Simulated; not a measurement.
# Dielectric response of Na2S (111) films, part 4 of 5

How well do thin antifluorite Na2S (111) films screen a perpendicular field?

Plane-wave DFT, PBE, built-in PAW (set soft_1); PAW set soft_1 (the session's first sound run).

So far. Step 18 (Atoms held, 15 atoms, units 5, field -0.1 V/Å): The dipole is -0.147 e·Å, and the gap on the mesh 2.070 eV. Step 19 (Response with the atoms held, 15 atoms, units 5): The induced dipole is that of a conductor 14.33 Å thick.

## Step 20: Relaxing in the field, 15 atoms, units 5, field 0.05 V/Å

This step: plane-wave DFT, PBE, built-in PAW (set soft_1); PAW set soft_1.

The same pair of relaxations in the field for this thickness.

The input, input.yaml:

```yaml
crystal:
  lattice:
    - [4.6244783498, -2.9e-09, 0.0]
    - [-2.3122391724, 4.0049157316, 0.0]
    - [0.0, 0.0, 34.9914184223]
  atoms:
    - { symbol: Na, position: [0.6666666667, 0.3333333333, 0.2580249429] }
    - { symbol: S, position: [0.3333333333, 0.6666666667, 0.282035409] }
    - { symbol: Na, position: [0.0, 0.0, 0.3102646957] }
    - { symbol: Na, position: [0.3333333333, 0.6666666667, 0.3638295494] }
    - { symbol: S, position: [0.0, 0.0, 0.3913572657] }
    - { symbol: Na, position: [0.6666666667, 0.3333333333, 0.4185791544] }
    - { symbol: Na, position: [0.0, 0.0, 0.472745896] }
    - { symbol: S, position: [0.6666666667, 0.3333333333, 0.4999999992] }
    - { symbol: Na, position: [0.3333333333, 0.6666666667, 0.5272541034] }
    - { symbol: Na, position: [0.6666666667, 0.3333333333, 0.5814208428] }
    - { symbol: S, position: [0.3333333333, 0.6666666667, 0.6086427348] }
    - { symbol: Na, position: [0.0, 0.0, 0.6361704515] }
    - { symbol: Na, position: [0.3333333333, 0.6666666667, 0.6897353052] }
    - { symbol: S, position: [0.0, 0.0, 0.717964592] }
    - { symbol: Na, position: [0.6666666667, 0.3333333333, 0.7419750582] }
kpoints:
  mp_grid: { grid: [6, 6, 1] }
hamiltonian:
  xc: pbe
  pseudopotentials: { kind: paw, paw: { folder: soft_1 } }
scf:
  occupations: { method: fixed }
  convergence: { dr2_threshold: 1.0e-10 }
efield:
  axis: 3
  dipole_correction: true
  ramp_position: 0.97
  ramp_width: 0.06
  amplitude: 0.05
relax:
  f_tol: 0.0006
  max_steps: 70
output:
  write_potential: true
  write_density: true
  volumetric_format: npy
```

Launch:

```console
dft run input.yaml --threads 4 --pin off --max-ram 8192MiB --backend cpu --events-out ev --progress --plain --runs-dir out
```

Numbers of over 12 decimals in the logs are rounded to 6 here.

Output:

```text
[...]
Crystal: 15 atoms, lattice volume = 648.064 Å³
Basis set: ecut = 420 eV, 12723 PW (Γ), exchange–correlation on 64×64×480 points (8 copies of the dense FFT grid, shifted against one another)
Bands: 75, of which v1, the nominal top of the filled ones, is band 60 counted from 1 (59 counted from 0)
Symmetry: 6 space group operations
k-points: 7 of 36 (time reversal used)
[...]
- { symbol: S, position: [0.666667, 0.333333, 0.499890] }
    - { symbol: Na, position: [0.333333, 0.666667, 0.527292] }
    - { symbol: Na, position: [0.666667, 0.333333, 0.581459] }
    - { symbol: S, position: [0.333333, 0.666667, 0.608537] }
    - { symbol: Na, position: [0, 0, 0.636209] }
    - { symbol: Na, position: [0.333333, 0.666667, 0.689773] }
    - { symbol: S, position: [0, 0, 0.717852] }
    - { symbol: Na, position: [0.666667, 0.333333, 0.742134] }
[key lines of the parts left out:]
SCF converged after 7 iterations
Free energy (F): -19390.146992 eV
Fermi energy:    -0.737332 eV
Dipole field:    D = 0.025035 V/Å  (p = 0.089662 e·Å, saw-weighted, corrected)
```

Wall time 28 s (4 threads of Arm Neoverse V1, shared host); peak memory 1.2 GiB; 1.7 min of CPU time.

The relaxation took 3 steps and lowered the energy by 4.1e-4 eV; the largest force on the free atoms ends at 2.0e-4 eV/Å.

The dipole is 0.0897 e·Å, and the gap on the mesh 2.365 eV.

## Step 21: Relaxing in the field, 15 atoms, units 5, field -0.05 V/Å

The opposite sign, again from the field-free geometry; the difference of the two cancels what relaxes without a field.

input.yaml, as its differences from that of step 20:

```diff
@@ -34,3 +34,3 @@
   ramp_width: 0.06
-  amplitude: 0.05
+  amplitude: -0.05
 relax:
```

Output:

```text
[...]
Crystal: 15 atoms, lattice volume = 648.064 Å³
Basis set: ecut = 420 eV, 12723 PW (Γ), exchange–correlation on 64×64×480 points (8 copies of the dense FFT grid, shifted against one another)
Bands: 75, of which v1, the nominal top of the filled ones, is band 60 counted from 1 (59 counted from 0)
Symmetry: 6 space group operations
k-points: 7 of 36 (time reversal used)
[...]
- { symbol: S, position: [0.666667, 0.333333, 0.500110] }
    - { symbol: Na, position: [0.333333, 0.666667, 0.527219] }
    - { symbol: Na, position: [0.666667, 0.333333, 0.581387] }
    - { symbol: S, position: [0.333333, 0.666667, 0.608757] }
    - { symbol: Na, position: [0, 0, 0.636144] }
    - { symbol: Na, position: [0.333333, 0.666667, 0.689709] }
    - { symbol: S, position: [0, 0, 0.718092] }
    - { symbol: Na, position: [0.666667, 0.333333, 0.741836] }
[key lines of the parts left out:]
SCF converged after 7 iterations
Free energy (F): -19390.146992 eV
Fermi energy:    -0.737332 eV
Dipole field:    D = -0.025035 V/Å  (p = -0.089662 e·Å, saw-weighted, corrected)
```

Run time: 28 s. Hardware: 4 threads; peak memory 1.2 GiB.

The relaxation took 3 steps and lowered the energy by 4.1e-4 eV; the largest force on the free atoms ends at 2.0e-4 eV/Å.

The dipole is -0.0897 e·Å, and the gap on the mesh 2.365 eV.

## Step 22: Response with the atoms relaxed, 15 atoms, units 5

This step: plane-wave DFT, PBE, built-in PAW (set soft_1); response to a field along the normal, atoms relaxed; PAW set soft_1.

Local field over the applied field, running mean. From the potentials at -0.05 and 0.05 V/Å; running mean over 3.776 Å, taken twice. Table of local field over applied field by z:

```tsv
z (Å)	local field over applied field
5	0.984
6	0.822
7	0.668
8	0.434
9	0.185
10	0.170
11	0.111
12	0.134
13	0.169
14	0.142
15	0.140
16	0.140
17	0.140
18	0.140
19	0.140
20	0.140
21	0.142
22	0.170
23	0.134
24	0.111
25	0.170
26	0.186
27	0.436
28	0.669
29	0.823
30	0.984
```

The induced dipole is that of a conductor 17.52 Å thick.

## Step 23: Electronic ε from the series

This step: plane-wave DFT, PBE, built-in PAW (set soft_1); permittivity from the thickness series, atoms held; PAW set soft_1.

Each added layer adds t(1 − 1/ε) to the dipole term, so the slope against thickness gives ε without a choice of where the film ends.

This step gave:

* slope: 0.7138
* intercept of the fit: 2.246 Å
* ε of the interior: 3.494

Equivalent conductor thickness against distance between the outer atoms:

```tsv
distance between the outer atoms (Å)	equivalent conductor thickness (Å)
5.52	6.19
9.33	8.91
16.93	14.3
```

By hand, from the thinnest and the thickest film: slope = (14.332 − 6.187) / (16.934 − 5.524) = 0.714, so ε = 1/(1 − 0.714) = 3.49.

## Step 24: Static ε from the series

This step: plane-wave DFT, PBE, built-in PAW (set soft_1); permittivity from the thickness series, atoms relaxed; PAW set soft_1.

The same fit for the relaxed films. The nearer its slope lies to 1, the more ε hangs on small errors.

This step gave:

| Item | Value |
| --- | --- |
| slope | 0.8593 |
| intercept of the fit | 2.968 Å |
| ε of the interior | 7.109 |

Table of equivalent conductor thickness by distance between the outer atoms:

```tsv
distance between the outer atoms (Å)	equivalent conductor thickness (Å)
5.52	7.71
9.33	11.0
16.93	17.5
```

By hand, from the thinnest and the thickest film: slope = (17.520 − 7.715) / (16.935 − 5.524) = 0.859, so ε = 1/(1 − 0.859) = 7.11. One nm of such a film has the capacitance of 3.9/7.11 = 0.55 nm of SiO₂ (its equivalent oxide thickness).

## Step 25: The bulk crystal

This step: plane-wave DFT, PBE, built-in PAW (set soft_1); PAW set soft_1.

System of this step: antifluorite Na2S. Symmetry: Fm-3m, No. 225, cubic system. The conventional cell has a = 6.540 Å, b = 6.540 Å, c = 6.540 Å, α = 90.00°, β = 90.00°, γ = 90.00°. S has 8 Na at 2.83 Å nearest. Nearest to Na lie 4 S at 2.83 Å. Farther neighbours and most contacts between anions are not listed.

Band edges are better read in the bulk than in a thin slab, where confinement and surface states shift them. The bulk run gives them against its mean potential.

The input, input.yaml:

```yaml
crystal:
  lattice:
    - [0.0, 3.27, 3.27]
    - [3.27, 0.0, 3.27]
    - [3.27, 3.27, 0.0]
  atoms:
    - { symbol: S, position: [0.0, 0.0, 0.0] }
    - { symbol: Na, position: [0.25, 0.25, 0.25] }
    - { symbol: Na, position: [0.75, 0.75, 0.75] }
kpoints:
  mp_grid: { grid: [8, 8, 8] }
  band_path: { path: [VBM, CBM], npoints: 1 }
hamiltonian:
  xc: pbe
  pseudopotentials: { kind: paw, paw: { folder: soft_1 } }
scf:
  occupations: { method: fixed }
  convergence: { dr2_threshold: 1.0e-09 }
output:
  eigenvalues: true
checkpoint:
  write: bulk.run
  compress: false
  write_wavefunctions: false
```

Output:

```text
[...]
Crystal: 3 atoms, lattice volume = 69.932 Å³
Basis set: ecut = 420 eV, 1363 PW (Γ)
Bands: 16, of which v1, the nominal top of the filled ones, is band 12 counted from 1 (11 counted from 0)
Symmetry: 48 space group operations
[...]
k-points: 29 of 512
[...]
SCF iter   1: F=—  HF=-3878.397353 eV  |F-HF|=—  |Δ(HF+E_count)|=         —  Δρ=3.96e-2  dr2=7.71e-1  ethr=3.10e-3  ⟨swp⟩=5.0  Hψ=2337  notcnv=0  defer=50
[...]
SCF iter   9: F=-3878.143043 eV  HF=-3878.143043 eV  |F-HF|=9.09e-13  |Δ(HF+E_count)|=  4.05e-11  Δρ=3.26e-8  dr2=5.08e-13  ethr=1.00e-12  ⟨swp⟩=1.0  Hψ=1267  notcnv=0
SCF 1 converged in 9 iterations: F = -3878.143043 eV  dr2 = 5.08e-13
[...]
SCF converged after 9 iterations
Free energy (F): -3878.143043 eV
[...]
Internal energy: -3878.143043 eV  (E = F + TS)
E sigma→0 (E₀):  -3878.143043 eV
Fermi energy:    1.969731 eV
[...]
--- Band table (eV; the first three rows and the last of 29) ---
  k-point 0: bands = [... 8 lower, -8.1689, 1.9697, 1.9697, 1.9697, 4.4589, 9.6942, 9.6942, 9.6942]
  k-point 1: bands = [... 8 lower, -8.1347, 1.5988, 1.9493, 1.9493, 4.9352, 9.4716, 9.7883, 9.7883]
  k-point 2: bands = [... 8 lower, -8.0504, 0.9703, 1.9016, 1.9016, 5.8118, 9.0127, 9.6153, 9.6153]
  k-point 28: bands = [... 8 lower, -7.8490, 0.9539, 0.9539, 1.3898, 6.7812, 9.1851, 9.1851, 9.2493]
```

The job ended after 1.4 s (4 threads; peak memory 0.3 GiB).

This step gave:

```yaml
gap_on_the_k_mesh: 2.489 eV
gap_along_the_path: 2.489 eV
smallest_direct_gap_along_the_path: 2.489 eV
gap_the_smaller_of_path_and_mesh: 2.489 eV
```

The gap is 2.49 eV.

## Step 26: Band edges against the vacuum, levels PBE

This step: plane-wave DFT, PBE, built-in PAW (set soft_1); band edges against the vacuum, bulk levels by PBE; PAW set soft_1.

System of this step: Na2S (111), 5 units. The cell holds 15 atoms: 10 Na and 5 S. Its edges and angles: a = 4.624 Å, b = 4.624 Å, c = 34.991 Å, α = 90.0°, β = 90.0°, γ = 120.0°. It derives from Na2S (antifluorite Na2S). Vacuum lies along c.

The averaged potential in the middle of the thickest slab ties the bulk's levels to the vacuum level.

The input, align.yaml:

```yaml
surface:
  bulk: { run: bulk.run }
  slab: { run: rel5.run, axis: 3 }
  face: plus
  period: 3.77587
```

Launch:

```console
dft align-bands align.yaml -- --threads 4 --pin off
```

Output:

```text
plus face
ionisation energy 3.988 eV
electron affinity 1.499 eV
  bulk: levels by pbe on the potential of pbe; from 15.61 to 19.38 Å its average varies by 0.0363 eV and climbs by +0.0000; the bulk's density to 0.70 % (its layers are strained against the bulk's: take a thicker slab or side, or run the bulk at their strain); the bulk's run parts from the cell's at basis.xc_grid
  vacuum: slopes by 0.0000 eV/Å; line-up 4.6465 eV
  the slab's own level stands -0.027 eV from the bulk's
  of the slab's run: published_levels_not_confirmed; its band edges are its mesh's, and a band can turn off it. A run with kpoints.band_path: { path: [VBM, CBM], npoints: 1 } finds the zone's; the potential's macroscopic average varies by 0.0363 eV from 15.608 to 19.384 Å, more than 0.03 eV: the crystal is too thin there to have an interior, or the window reaches out of it, or the period is not the layers'
```

Wall time 0.06 s (4 threads).

This step gave:

```
ionisation energy : 3.988 eV
electron affinity : 1.499 eV
slab level shift  : -0.02658 eV
```

Check by hand: ionisation energy less affinity, 3.99 − (1.50) = 2.49 eV, is the bulk gap at this level.

The program warns that the averaged potential varies by 0.04 eV in the slab's middle, which these edges carry as an error.

## Step 27: The bulk with HSE06

This step: plane-wave DFT, HSE06, built-in PAW (set soft_1); PAW set soft_1.

System of this step: antifluorite Na2S. It takes space group Fm-3m (No. 225, cubic). The conventional cell has a = 6.540 Å, b = 6.540 Å, c = 6.540 Å, α = 90.00°, β = 90.00°, γ = 90.00°. Nearest to S lie 8 Na at 2.83 Å. Nearest to Na lie 4 S at 2.83 Å. Farther neighbours and most contacts between anions are not listed.

A hybrid functional removes part of the gap error, and is affordable in the small bulk cell.

input.yaml, the sections that differ from step 25:

```yaml
kpoints:
  mp_grid: { grid: [6, 6, 6] }
hamiltonian:
  xc: hse06
  pseudopotentials: { kind: paw, paw: { folder: soft_1 } }
scf:
  occupations: { method: fixed }
  convergence: { dr2_threshold: 1.0e-08 }
checkpoint:
  write: bulk-hse.run
  compress: false
  write_wavefunctions: false
# crystal, output: as in step 25
```

Launch:

```console
dft run input.yaml --threads 4 --pin off --max-ram 8192MiB --backend cpu --events-out ev --progress --plain --runs-dir out
```

Output:

```text
[...]
davidson cushion auto → on  (no smearing: the cushion is to keep the highest requested band from converging to the state above it; pin scf.eigensolver.cushion to override)
Crystal: 3 atoms, lattice volume = 69.932 Å³
Basis set: ecut = 420 eV, 1363 PW (Γ)
Bands: 16, of which v1, the nominal top of the filled ones, is band 12 counted from 1 (11 counted from 0)
Symmetry: 48 space group operations
[...]
k-points: 16 of 216
[...]
SCF iter   1: F=—  HF=-3878.359865 eV  |F-HF|=—  |Δ(HF+E_count)|=         —  Δρ=4.05e-2  dr2=7.83e-1  ethr=1.00e-1  ⟨swp⟩=7.3  Hψ=830  notcnv=0
[...]
SCF iter   4: F=-3878.140904 eV  HF=-3878.141011 eV  |F-HF|=1.07e-4  |Δ(HF+E_count)|=   4.75e-3  Δρ=4.22e-4  dr2=2.85e-4  ethr=3.57e-5  ⟨swp⟩=3.9  Hψ=699  notcnv=0  defer=1
SCF 1 stopped early in 4 iterations: F = -3878.140904 eV  dr2 = 2.85e-4
[...]
Exchange kernel: α = 0.2500, screened, ω = 0.2079 Å⁻¹, Wigner–Seitz truncation, v(0) = 1046.9058 eV·Å³, q-mesh 6×6×6, nearest image of the exchange supercell L = 27.75 Å, pair-density grid 18×18×18, without the augmentation charges, whose exchange is taken in its separable form by FFT convolution over the k-point mesh (sized by the pseudopotential files, 27×27×27 at the most), smooth part of the exact exchange by density-matrix convolution
Frozen-core exchange: fock
SCF iter   1: F=—  HF=-3879.142512 eV  |F-HF|=—  |Δ(HF+E_count)|=         —  Δρ=5.36e-3  dr2=1.30e-2  ethr=1.19e-5  ⟨swp⟩=5.8  Hψ=1158  notcnv=0
[...]
SCF iter   5: F=-3879.139958 eV  HF=-3879.139958 eV  |F-HF|=2.77e-7  |Δ(HF+E_count)|=   1.86e-5  Δρ=2.35e-5  dr2=7.14e-7  ethr=1.54e-8  ⟨swp⟩=3.7  Hψ=815  notcnv=0
SCF 2 stopped early in 5 iterations: F = -3879.139958 eV  dr2 = 7.14e-7
hybrid outer 1: dexx = +3.509e-3 eV, tail = 2.39e-5 eV
[...]
Frozen-core exchange: fock
SCF iter   1: F=—  HF=-3879.139810 eV  |F-HF|=—  |Δ(HF+E_count)|=         —  Δρ=7.37e-5  dr2=1.64e-6  ethr=4.98e-7  ⟨swp⟩=2.1  Hψ=577  notcnv=0
[...]
SCF iter   4: F=-3879.139809 eV  HF=-3879.139809 eV  |F-HF|=3.88e-10  |Δ(HF+E_count)|=   7.92e-9  Δρ=1.03e-6  dr2=2.64e-10  ethr=6.14e-11  ⟨swp⟩=3.0  Hψ=772  notcnv=0
SCF 3 converged in 4 iterations: F = -3879.139809 eV  dr2 = 2.64e-10
hybrid outer 2: dexx = +1.905e-7 eV, tail = 3.70e-9 eV, Δε = 2.52e-3 eV (about 5.68e-5 eV left of the loop's levels)
hybrid SCF converged: 2 outer / 9 inner (+4 warm-up), last move |dexx| = 1.91e-7 eV, tail = 3.70e-9 eV
[...]
Free energy (F): -3879.139809 eV
Frozen-core exchange: fock
[...]
Internal energy: -3879.139809 eV  (E = F + TS)
E sigma→0 (E₀):  -3879.139809 eV
Fermi energy:    1.249414 eV
[...]
--- Band table (eV; the first three rows and the last of 16) ---
  k-point 0: bands = [... 8 lower, -9.9372, 1.2494, 1.2494, 1.2494, 4.7272, 10.1584, 10.1584, 10.1584]
  k-point 1: bands = [... 8 lower, -9.8722, 0.6626, 1.2109, 1.2109, 5.4934, 9.7902, 10.2547, 10.2547]
  k-point 2: bands = [... 8 lower, -9.7375, -0.1678, 1.1372, 1.1372, 6.6587, 9.1413, 9.7666, 9.7666]
  k-point 15: bands = [... 8 lower, -9.5821, -0.0873, 0.4381, 0.6567, 6.7007, 9.0438, 10.2586, 10.3631]
```

Run time: 8.7 s. Hardware: 4 threads; peak memory 1.4 GiB; 30 s of CPU time.

Numbers from this step:

```
gap on the k-mesh : 3.478 eV
```

The gap is 3.48 eV.

(Part 4 of 5 ends here.)

[Logs are printed without paths, hosts, clocks, repeated set-up lines and the standing remarks that a program may print on its own settings, such as how far it seeks lower states.]

[Hosts, paths, dates, database ids (printed as entryN), source tags and the programs' standing remarks are cut or masked in the printed files.]

[Maps of the electrostatic potential energy from the program leave out the sawtooth potential of an applied field or a dipole correction, so their vacuum need not be flat; planar profiles and work functions include it.]
